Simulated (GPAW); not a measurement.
Entries from a set of simulations; values are calculated unless marked as measured.

```
N K-edge XANES of wurtzite (AlN)₁₋ₓ(InN)ₓ at x = 0.125
1.0
     6.33225    0.00000    0.00000
     0.00000    5.48389    0.00000
     0.00000    0.00000    5.07212
Al N In
7 8 1
Direct
  0.99298 0.99958 0.00164
  0.99316 0.32933 0.49945
  0.24989 0.84230 0.50004
  0.50682 0.99950 0.00204
  0.50574 0.32913 0.49991
  0.74948 0.49881 0.00085
  0.74988 0.83087 0.50218
  0.97636 0.31901 0.12823
  0.99774 0.99880 0.62435
  0.24998 0.86899 0.12714
  0.24951 0.49993 0.57862
  0.52282 0.31884 0.12874
  0.50214 0.99846 0.62476
  0.75005 0.82574 0.12285
  0.74941 0.50102 0.62491
  0.24968 0.50006 0.00363
# method: X-ray absorption from dipole matrix elements to empty bands, plane-wave PAW LDA (and 2 further levels or steps)
# program: GPAW 26.7.0
# settings of one run: absorber element N, edge K, core hole XCH, cutoff 500 eV, 3×3×3 k-mesh, smearing width 0.04 eV, charge keyword -1 e, hole distance 5.072 Å, k mesh spectrum 4×4×4, empty bands 92, core width tabulated 0.1163 eV
# cost: 6 runs, 9 min in all on 4 MPI ranks of Intel Xeon Platinum 8259CL at 2.50GHz (Skylake/Cascade Lake), shared host (the runs of this entry)
# notes: The holes are only 5.1 Å apart, so the shape is probably not converged with cell size; no larger cell was run here. The mesh is coarse (0.31 Å⁻¹ between points), so small maxima may be mesh ripples.
# absorber and edge: N K, atom 2 of the ground-state input (counted from 1)
# surroundings: 1 Al at 1.86 Å, 1 Al at 1.87 Å, 1 Al at 1.89 Å and 1 In at 2.09 Å (distorted tetrahedral)
# highest intensity below 16 eV: 7.8 eV above the zero, height 1.97
# photon energy of the zero, with the added terms: 394.9 eV (raw 402.7 eV; LDA puts this hole about 4 eV below PBE, itself good to a few eV)
```

[Logs are printed without paths, hosts, clocks, repeated set-up lines and the standing remarks that a program may print on its own settings, such as how far it seeks lower states.]

[Hosts, paths, dates, database ids (printed as entryN), source tags and the programs' standing remarks are cut or masked in the printed files.]

[Lists of maxima count a maximum above −3 eV only where it reaches 4 % of the highest in the window and stands out from its surroundings by 2 % of it (1.5 % where it reaches 55 %); shoulders and weaker maxima are passed over, and of the rest the first, up to two pre-edge ones and the few strongest are named.]
